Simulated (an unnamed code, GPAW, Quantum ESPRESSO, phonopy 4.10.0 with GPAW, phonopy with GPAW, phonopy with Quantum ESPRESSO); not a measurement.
# K3TeBr (Pm-3m): frozen phonons in the unit cell, part 2 of 2

Aim: the zone-centre modes of K3TeBr (Pm-3m) from the forces on displaced atoms, in more than one program.

Quantum ESPRESSO 7.5; DFT PBEsol, plane waves, GBRV ultrasoft pseudopotentials (first level; the others are named where they enter).

So far, highest optical zone-centre mode (no LO-TO term) (cm⁻¹): step 5 (force constants by phonopy, Quantum ESPRESSO PBEsol (own …) 183.

The structure was built from a prototype and need not be the compound's stable phase.

## (7) Displaced cells, GPAW LDA (own cell)

Level of this step: DFT LDA, scalar-relativistic, plane waves, GPAW PAW setups (GPAW).

Contents of forces.py:

```python
import os
import numpy as np
from ase.io import read, write
from gpaw import GPAW, PW, FermiDirac
from glob import glob
from ase.parallel import parprint, world

def calculator(label):
    return GPAW(mode=PW(600), xc='LDA', kpts={'size': (4, 4, 4), 'gamma': True}, occupations=FermiDirac(0.01),
                convergence={'forces': 1e-4, 'density': 1e-7}, maxiter=200, txt=label + '.txt')

forces = []
for name in sorted(glob('POSCAR-*')):
    atoms = read(name, format='vasp')
    atoms.calc = calculator(name.replace('POSCAR', 'disp'))
    forces.append(atoms.get_forces())
    parprint(name, 'energy', round(atoms.get_potential_energy(), 6), 'eV  largest force', round(float(abs(forces[-1]).max()), 5), 'eV/A', flush=True)
if world.rank == 0:
    np.save('forces.npy', np.array(forces))
```

Contents of POSCAR:

```
Br Te K 
 1.0000000000000000
     6.3515083999999984    0.0000000000000000    0.0000000000000000
     0.0000000000000000    6.3515083999999984    0.0000000000000000
     0.0000000000000000    0.0000000000000000    6.3515083999999984
 Br  Te  K  
   1   1   3
Direct
  0.0000000000000000  0.0000000000000000  0.0000000000000000
  0.5000000000000000  0.5000000000000000  0.5000000000000000
  0.5000000000000000  0.5000000000000000  0.0000000000000000
  0.5000000000000000  0.0000000000000000  0.5000000000000000
  0.0000000000000000  0.5000000000000000  0.5000000000000000
```

Contents of displace.py:

```python
import phonopy
from phonopy.interface.calculator import read_crystal_structure, write_supercells_with_displacements

cell, info = read_crystal_structure('POSCAR', interface_mode='vasp')
ph = phonopy.Phonopy(cell, supercell_matrix=[1, 1, 1], primitive_matrix='P')
ph.generate_displacements(distance=0.02)
write_supercells_with_displacements('vasp', ph.supercell, ph.supercells_with_displacements)
ph.save('phonopy_disp.yaml')
print(len(ph.supercells_with_displacements), 'displaced supercells of', len(ph.supercell), 'atoms')
```

Launch:

```bash
$ python displace.py
$ mpirun -n 4 gpaw python forces.py
```

Log:

```text
POSCAR-001 energy -15.152921 eV  largest force 0.00751 eV/A
POSCAR-002 energy -15.152049 eV  largest force 0.08059 eV/A
POSCAR-003 energy -15.152415 eV  largest force 0.06558 eV/A
```

Numbers from this step:

| Quantity | Value |
| --- | --- |
| net force left over, by displaced cell | 0, 0, 0 eV/Å |

The largest force components lie between 0.0075 and 0.081 eV/Å.

## (8) From forces to phonons, GPAW LDA (own cell)

Contents of phonons.py:

```python
import numpy as np
import phonopy

ph = phonopy.load('phonopy_disp.yaml', produce_fc=False, is_nac=False)
f = np.load('forces.npy')
ph.forces = f - f.mean(axis=1, keepdims=True)
ph.produce_force_constants()
ph.symmetrize_force_constants()
ph.run_qpoints([[0, 0, 0]])
print('THz', np.round(ph.qpoints.frequencies[0], 3))
ph.set_irreps([0, 0, 0], degeneracy_tolerance=0.05)
ph.show_irreps()
```

Launch:

```bash
$ python phonons.py
```

Log:

```text
THz [-1.843 -1.843 -1.843 -1.373 -1.373 -1.373 -0.    -0.     0.     1.524
  1.524  1.524  5.977  5.977  5.977]

-------------------------------
  Irreducible representations
-------------------------------
q-point: [0. 0. 0.]
Point group: m-3m
Point group at q-point: m-3m

Original rotation matrices:

     1         2         3         4         5         6
 --------  --------  --------  --------  --------  --------
  1  0  0  -1  0  0   0 -1  0   0  1  0  -1  0  0   1  0  0
  0  1  0   0 -1  0   1  0  0  -1  0  0   0 -1  0   0  1  0
  0  0  1   0  0 -1   0  0  1   0  0 -1   0  0  1   0  0 -1

     7         8         9        10        11        12
 --------  --------  --------  --------  --------  --------
  0  1  0   0 -1  0   1  0  0  -1  0  0   0 -1  0   0  1  0
 -1  0  0   1  0  0   0 -1  0   0  1  0  -1  0  0   1  0  0
  0  0  1   0  0 -1   0  0 -1   0  0  1   0  0 -1   0  0  1

    13        14        15        16        17        18
 --------  --------  --------  --------  --------  --------
 -1  0  0   1  0  0   0  1  0   0 -1  0   0  0  1   0  0 -1
  0  1  0   0 -1  0   1  0  0  -1  0  0   1  0  0  -1  0  0
  0  0 -1   0  0  1   0  0 -1   0  0  1   0  1  0   0 -1  0

    19        20        21        22        23        24
 --------  --------  --------  --------  --------  --------
  0  0  1   0  0 -1   0  0  1   0  0 -1   0  0  1   0  0 -1
  0 -1  0   0  1  0  -1  0  0   1  0  0   0  1  0   0 -1  0
  1  0  0  -1  0  0   0 -1  0   0  1  0  -1  0  0   1  0  0

    25        26        27        28        29        30
 --------  --------  --------  --------  --------  --------
  0  0 -1   0  0  1   0  0 -1   0  0  1   0  0 -1   0  0  1
  1  0  0  -1  0  0   0 -1  0   0  1  0  -1  0  0   1  0  0
  0 -1  0   0  1  0  -1  0  0   1  0  0   0  1  0   0 -1  0

    31        32        33        34        35        36
 --------  --------  --------  --------  --------  --------
  0  0 -1   0  0  1   0  1  0   0 -1  0   1  0  0  -1  0  0
[...]
37        38        39        40        41        42
 --------  --------  --------  --------  --------  --------
[...]
43        44        45        46        47        48
 --------  --------  --------  --------  --------  --------
[...]
Transformation matrix:

 1.000  0.000  0.000
 0.000  1.000  0.000
 0.000  0.000  1.000

Rotation matrices after transformation matrix:

     E         i        C4        S4       C4^2       sgh
 --------  --------  --------  --------  --------  --------
[...]
C4        S4       C4^2       sgh       C2        sgd
 --------  --------  --------  --------  --------  --------
[...]
C4^2       sgh       C2        sgd       C3        S6
 --------  --------  --------  --------  --------  --------
[...]
C2        sgd       C3        S6        C4        S4
 --------  --------  --------  --------  --------  --------
[...]
C3        S6        C2        sgd       C3        S6
 --------  --------  --------  --------  --------  --------
[...]
C4        S4        C3        S6        C4        S4
 --------  --------  --------  --------  --------  --------
[...]
0  1  0   0 -1  0   0  0  1   0  0 -1   0  0  1   0  0 -1
  1  0  0  -1  0  0   1  0  0  -1  0  0   0 -1  0   0  1  0

    C3        S6        C2        sgd       C3        S6
 --------  --------  --------  --------  --------  --------
  0 -1  0   0  1  0  -1  0  0   1  0  0   0 -1  0   0  1  0
  0  0  1   0  0 -1   0  0  1   0  0 -1   0  0 -1   0  0  1
 -1  0  0   1  0  0   0  1  0   0 -1  0   1  0  0  -1  0  0

    C2        sgd       C3        S6        C4        S4
 --------  --------  --------  --------  --------  --------
 -1  0  0   1  0  0   0  1  0   0 -1  0   1  0  0  -1  0  0
  0  0 -1   0  0  1   0  0 -1   0  0  1   0  0 -1   0  0  1
  0 -1  0   0  1  0  -1  0  0   1  0  0   0  1  0   0 -1  0

Character table:

  1 (  -1.843): T1u
    ( 3,   0.0) ( 3, 180.0) ( 1,   0.0) ( 1, 180.0) ( 1, 180.0) ( 1,   0.0)
    ( 1,   0.0) ( 1, 180.0) ( 1, 180.0) ( 1,   0.0) ( 1, 180.0) ( 1,   0.0)
    ( 1, 180.0) ( 1,   0.0) ( 1, 180.0) ( 1,   0.0) ( 0,   0.0) ( 0,   0.0)
    ( 1, 180.0) ( 1,   0.0) ( 0,   0.0) ( 0,   0.0) ( 1,   0.0) ( 1, 180.0)
    ( 0,   0.0) ( 0,   0.0) ( 1, 180.0) ( 1,   0.0) ( 0,   0.0) ( 0,   0.0)
    ( 1,   0.0) ( 1, 180.0) ( 0,   0.0) ( 0,   0.0) ( 1,   0.0) ( 1, 180.0)
    ( 0,   0.0) ( 0,   0.0) ( 1, 180.0) ( 1,   0.0) ( 0,   0.0) ( 0,   0.0)
    ( 1, 180.0) ( 1,   0.0) ( 0,   0.0) ( 0,   0.0) ( 1,   0.0) ( 1, 180.0)

  4 (  -1.373): T2u
    ( 3,   0.0) ( 3, 180.0) ( 1, 180.0) ( 1,   0.0) ( 1, 180.0) ( 1,   0.0)
    ( 1, 180.0) ( 1,   0.0) ( 1, 180.0) ( 1,   0.0) ( 1,   0.0) ( 1, 180.0)
    ( 1, 180.0) ( 1,   0.0) ( 1,   0.0) ( 1, 180.0) ( 0,   0.0) ( 0,   0.0)
    ( 1,   0.0) ( 1, 180.0) ( 0,   0.0) ( 0,   0.0) ( 1, 180.0) ( 1,   0.0)
    ( 0,   0.0) ( 0,   0.0) ( 1,   0.0) ( 1, 180.0) ( 0,   0.0) ( 0,   0.0)
    ( 1, 180.0) ( 1,   0.0) ( 0,   0.0) ( 0,   0.0) ( 1, 180.0) ( 1,   0.0)
    ( 0,   0.0) ( 0,   0.0) ( 1,   0.0) ( 1, 180.0) ( 0,   0.0) ( 0,   0.0)
    ( 1,   0.0) ( 1, 180.0) ( 0,   0.0) ( 0,   0.0) ( 1, 180.0) ( 1,   0.0)

  7 (  -0.000): T1u
[...]
10 (   1.524): T1u
[...]
13 (   5.977): T1u
    ( 3,   0.0) ( 3, 180.0) ( 1,   0.0) ( 1, 180.0) ( 1, 180.0) ( 1,   0.0)
    ( 1,   0.0) ( 1, 180.0) ( 1, 180.0) ( 1,   0.0) ( 1, 180.0) ( 1,   0.0)
    ( 1, 180.0) ( 1,   0.0) ( 1, 180.0) ( 1,   0.0) ( 0,   0.0) ( 0,   0.0)
    ( 1, 180.0) ( 1,   0.0) ( 0,   0.0) ( 0,   0.0) ( 1,   0.0) ( 1, 180.0)
    ( 0,   0.0) ( 0,   0.0) ( 1, 180.0) ( 1,   0.0) ( 0,   0.0) ( 0,   0.0)
    ( 1,   0.0) ( 1, 180.0) ( 0,   0.0) ( 0,   0.0) ( 1,   0.0) ( 1, 180.0)
    ( 0,   0.0) ( 0,   0.0) ( 1, 180.0) ( 1,   0.0) ( 0,   0.0) ( 0,   0.0)
    ( 1, 180.0) ( 1,   0.0) ( 0,   0.0) ( 0,   0.0) ( 1,   0.0) ( 1, 180.0)
```

Worked out from the results:

```yaml
highest_optical_zone_centre_mode_no_lo_to_term: 199.4 cm⁻¹
lowest_optical_zone_centre_mode: -61.47 cm⁻¹
```

No LO-TO term; unit eigenvectors of the mass-weighted matrix. The modes at Γ (shares of kinetic energy by element, %) (negative means imaginary):

```
mode  frequency (cm⁻¹)  symmetry  Br %  Te %  K %
   1             -61.5       T1u    48     0   51
   2             -61.5       T1u    48     0   51
   3             -61.5       T1u    48     0   51
   4             -45.8       T2u     0     0  100
   5             -45.8       T2u     0     0  100
   6             -45.8       T2u     0     0  100
   7               0.0       T1u    25    39   36
   8               0.0       T1u    25    39   36
   9               0.0       T1u    25    39   36
  10              50.8       T1u    27    42   31
  11              50.8       T1u    27    42   31
  12              50.8       T1u    27    42   31
  13             199.4       T1u     0    19   81
  14             199.4       T1u     0    19   81
  15             199.4       T1u     0    19   81
```

The highest optical mode goes from 183 cm⁻¹ in the first level to 199 cm⁻¹, in a cell 6.3 % smaller, which alone would push it that way.

## (9) Side by side: Quantum ESPRESSO PBEsol GBRV ultrasoft 40 (own cell) and GPAW LDA 600 (own cell)

Both runs label their modes, so like is set beside like.

Worked out from the results:

* root-mean-square difference: 9.53 cm⁻¹
* largest difference: 16.31 cm⁻¹

Optical modes, paired by symmetry label. Frequencies side by side, by row:

```csv
q (reciprocal lattice),mode,Quantum ESPRESSO PBEsol GBRV ultrasoft 40 (own cell) (cm⁻¹),GPAW LDA 600 (own cell) (cm⁻¹)
0 0 0,1,-55.58,-61.47
0 0 0,2,-55.58,-61.47
0 0 0,3,-55.58,-61.47
0 0 0,4,-38.12,-45.8
0 0 0,5,-38.12,-45.8
0 0 0,6,-38.12,-45.8
0 0 0,10,52.69,50.83
0 0 0,11,52.69,50.83
0 0 0,12,52.69,50.83
0 0 0,13,183.1,199.4
0 0 0,14,183.1,199.4
0 0 0,15,183.1,199.4
```

The largest difference on the solved modes is 16.3 cm⁻¹, 8.9 % of the first level's highest frequency, on a mode that goes from 183 to 199 cm⁻¹.

## (10) Displaced cells, GPAW LDA dzp

Atomic orbitals (dzp) on a grid make a smaller and less complete basis than plane waves.

This step: DFT LDA, scalar-relativistic, numerical atomic orbitals (dzp), GPAW PAW setups (GPAW 26.7.0).

Edit forces.py of step 7 so:

```diff
@@ -3,3 +3,3 @@
 from ase.io import read, write
-from gpaw import GPAW, PW, FermiDirac
+from gpaw import GPAW, FermiDirac
 from glob import glob
@@ -8,4 +8,4 @@
 def calculator(label):
-    return GPAW(mode=PW(600), xc='LDA', kpts={'size': (4, 4, 4), 'gamma': True}, occupations=FermiDirac(0.01),
-                convergence={'forces': 1e-4, 'density': 1e-7}, maxiter=200, txt=label + '.txt')
+    return GPAW(mode='lcao', basis='dzp', h=0.14, xc='LDA', kpts={'size': (4, 4, 4), 'gamma': True},
+                occupations=FermiDirac(0.01), convergence={'density': 1e-7}, maxiter=200, txt=label + '.txt')
```

Contents of POSCAR:

```
Br Te K 
 1.0000000000000000
     6.4901172000000020    0.0000000000000000    0.0000000000000000
     0.0000000000000000    6.4901172000000020    0.0000000000000000
     0.0000000000000000    0.0000000000000000    6.4901172000000020
 Br  Te  K  
   1   1   3
Direct
  0.0000000000000000  0.0000000000000000  0.0000000000000000
  0.5000000000000000  0.5000000000000000  0.5000000000000000
  0.5000000000000000  0.5000000000000000  0.0000000000000000
  0.5000000000000000  0.0000000000000000  0.5000000000000000
  0.0000000000000000  0.5000000000000000  0.5000000000000000
```

displace.py is that of step 7.

Launch:

```bash
$ python displace.py
$ mpirun -n 4 gpaw python forces.py
```

Log:

```text
POSCAR-001 energy -13.541363 eV  largest force 0.01477 eV/A
POSCAR-002 energy -13.540451 eV  largest force 0.08318 eV/A
POSCAR-003 energy -13.540881 eV  largest force 0.06645 eV/A
```

Worked out from the results:

| Item | Value |
| --- | --- |
| net force left over, by displaced cell | 0.00984, 0.01335, 0.00396 eV/Å |

The largest force components lie between 0.015 and 0.083 eV/Å. The forces don't sum to zero: up to 0.013 eV/Å is left over, a ripple of the grid that the frequencies inherit.

## (11) Force constants by phonopy, GPAW LDA dzp

phonons.py is that of step 8.

Launch:

```bash
$ python phonons.py
```

Log:

```text
THz [-3.698 -3.698 -3.698 -2.086 -2.086 -2.086 -0.     0.     0.     1.25
  1.25   1.25   6.046  6.046  6.046]

-------------------------------
  Irreducible representations
-------------------------------
q-point: [0. 0. 0.]
Point group: m-3m
Point group at q-point: m-3m

Original rotation matrices:

     1         2         3         4         5         6
 --------  --------  --------  --------  --------  --------
  1  0  0  -1  0  0   0 -1  0   0  1  0  -1  0  0   1  0  0
  0  1  0   0 -1  0   1  0  0  -1  0  0   0 -1  0   0  1  0
  0  0  1   0  0 -1   0  0  1   0  0 -1   0  0  1   0  0 -1

     7         8         9        10        11        12
 --------  --------  --------  --------  --------  --------
[...]
13        14        15        16        17        18
 --------  --------  --------  --------  --------  --------
[...]
37        38        39        40        41        42
[...]
43        44        45        46        47        48
[...]
Transformation matrix:

 1.000  0.000  0.000
 0.000  1.000  0.000
[...]
C2        sgd       C3        S6        C4        S4
[...]
C3        S6        C2        sgd       C3        S6
[...]
C4        S4        C3        S6        C4        S4
[...]
C3        S6        C2        sgd       C3        S6
 --------  --------  --------  --------  --------  --------
[...]
C2        sgd       C3        S6        C4        S4
 --------  --------  --------  --------  --------  --------
[...]
0  0 -1   0  0  1   0  0 -1   0  0  1   0  0 -1   0  0  1
  0 -1  0   0  1  0  -1  0  0   1  0  0   0  1  0   0 -1  0

Character table:

  1 (  -3.698): T2u
    ( 3,   0.0) ( 3, 180.0) ( 1, 180.0) ( 1,   0.0) ( 1, 180.0) ( 1,   0.0)
    ( 1, 180.0) ( 1,   0.0) ( 1, 180.0) ( 1,   0.0) ( 1,   0.0) ( 1, 180.0)
    ( 1, 180.0) ( 1,   0.0) ( 1,   0.0) ( 1, 180.0) ( 0,   0.0) ( 0,   0.0)
[...]
4 (  -2.086): T1u
[...]
7 (   0.000): T1u
[...]
10 (   1.250): T1u
[...]
13 (   6.046): T1u
[...]
( 0,   0.0) ( 0,   0.0) ( 1, 180.0) ( 1,   0.0) ( 0,   0.0) ( 0,   0.0)
    ( 1, 180.0) ( 1,   0.0) ( 0,   0.0) ( 0,   0.0) ( 1,   0.0) ( 1, 180.0)
```

Worked out from the results:

- highest optical zone-centre mode (no LO-TO term): 201.7 cm⁻¹
- lowest optical zone-centre mode: -123.4 cm⁻¹

No LO-TO term; unit eigenvectors of the mass-weighted matrix. The modes at Γ (shares of kinetic energy by element, %) (negative means imaginary):

```
mode  frequency (cm⁻¹)  symmetry  Br %  Te %  K %
   1            -123.4       T2u     0     0  100
   2            -123.4       T2u     0     0  100
   3            -123.4       T2u     0     0  100
   4             -69.6       T1u    52     0   48
   5             -69.6       T1u    52     0   48
   6             -69.6       T1u    52     0   48
   7               0.0       T1u    25    39   36
   8               0.0       T1u    25    39   36
   9               0.0       T1u    25    39   36
  10              41.7       T1u    23    42   35
  11              41.7       T1u    23    42   35
  12              41.7       T1u    23    42   35
  13             201.7       T1u     0    19   81
  14             201.7       T1u     0    19   81
  15             201.7       T1u     0    19   81
```

Displacements in mode 2 (-123.4 cm⁻¹), the largest set to 1:
```
Br1  0.00  0.00  0.00
Te2  0.00  0.00  0.00
K3  -0.11  1.00  0.00
K4   0.11  0.00 -0.44
K5   0.00 -1.00  0.44
```

Displacements in mode 14 (201.7 cm⁻¹), the largest set to 1:
```
Br1  0.00  0.00 -0.01
Te2  0.00 -0.02 -0.27
K3   0.00  0.00  1.00
K4   0.00  0.08 -0.05
K5   0.00  0.00 -0.05
```

The highest optical mode goes from 183 cm⁻¹ in the first level to 202 cm⁻¹ in the same cell, which was relaxed with PBEsol and not with LDA.

## (12) Side by side: Quantum ESPRESSO PBEsol GBRV ultrasoft 40 (own cell) and GPAW LDA dzp

Numbers from this step:

```yaml
root_mean_square_difference: 44.52 cm⁻¹
largest_difference: 85.24 cm⁻¹
```

Optical modes, paired by symmetry label. Frequencies side by side, by row:

```
q (reciprocal lattice)  mode  Quantum ESPRESSO PBEsol GBRV ultrasoft 40 (own cell) (cm⁻¹)  GPAW LDA dzp (cm⁻¹)
                 0 0 0     1                                                       -55.58               -69.58
                 0 0 0     2                                                       -55.58               -69.58
                 0 0 0     3                                                       -55.58               -69.58
                 0 0 0     4                                                       -38.12               -123.4
                 0 0 0     5                                                       -38.12               -123.4
                 0 0 0     6                                                       -38.12               -123.4
                 0 0 0    10                                                        52.69                41.68
                 0 0 0    11                                                        52.69                41.68
                 0 0 0    12                                                        52.69                41.68
                 0 0 0    13                                                        183.1                201.7
                 0 0 0    14                                                        183.1                201.7
                 0 0 0    15                                                        183.1                201.7
```

The largest difference on the solved modes is 85.2 cm⁻¹, 47 % of the first level's highest frequency, on a mode that goes from 38i to 123i cm⁻¹.

## (13) The ladder

Results are set side by side.

Optical modes at the zone centre, no LO-TO term. Levels:

```
                                               level  volume (Å³/atom)  highest (cm⁻¹)  median (cm⁻¹)  lowest optical (cm⁻¹)  imaginary modes
Quantum ESPRESSO PBEsol GBRV ultrasoft 40 (own cell)             54.67           183.1            7.3                  -55.6                6
                             GPAW LDA 600 (own cell)             51.25           199.4            2.5                  -61.5                6
                                        GPAW LDA dzp             54.67           201.7          -13.9                 -123.4                6
```

The highest mode spans 183.1 to 201.7 cm⁻¹ over the rows.

## (14) Outcome

```yaml
space_group_after_relaxation: Pm-3m
highest_and_lowest_optical_mode_quantum_espresso_pbesol_gbrv_ultrasoft_40_own_cell: 183 and -56 cm⁻¹
highest_and_lowest_optical_mode_gpaw_lda_600_own_cell: 199 and -62 cm⁻¹
highest_and_lowest_optical_mode_gpaw_lda_dzp: 202 and -123 cm⁻¹
highest_optical_zone_centre_mode_no_lo_to_term_first_level: 183.1 cm⁻¹
```

In words: With Quantum ESPRESSO PBEsol the optical modes of K3TeBr at the zone centre run from 56i to 183 cm⁻¹, so the structure is a saddle point at this level. Without the LO-TO term the highest polar mode is the transverse one. In the first level's cell, GPAW LDA dzp misses Quantum ESPRESSO PBEsol GBRV ultrasoft 40 by 24 % of its highest frequency (root mean square). Each in its own relaxed cell, GPAW LDA 600 misses Quantum ESPRESSO PBEsol GBRV ultrasoft 40 by 5.2 % of its highest frequency (root mean square). GPAW LDA 600 (own cell) and GPAW LDA dzp stand 21 % apart by the same measure. Imaginary modes count as negative numbers here; near zero a small change of the force constants moves a frequency far, so these shares overstate differences in soft modes and another measure could rank the levels otherwise. The forces of GPAW LDA dzp don't sum to zero, a ripple of the grid, which takes part in the differences above. Every level has imaginary modes at the zone centre, so this structure is a saddle point. No LO-TO term was added to the displaced-cell results, so polar modes near Γ lack their splitting. These are harmonic frequencies at zero temperature: anharmonic shifts and linewidths and thermal expansion are left out. Spin-orbit coupling is left out, which can matter for the heavy elements here. The unnamed code's run uses PAW files made for PBE under another functional. The structure is a hypothetical one, built on a prototype.

[Host names and launcher messages were left out of these logs when they were recorded.]

[Logs are printed without paths, hosts, clocks, repeated set-up lines and the standing remarks that a program may print on its own settings, such as how far it seeks lower states.]

[Hosts, paths, dates, database ids (printed as entryN), source tags and the programs' standing remarks are cut or masked in the printed files.]
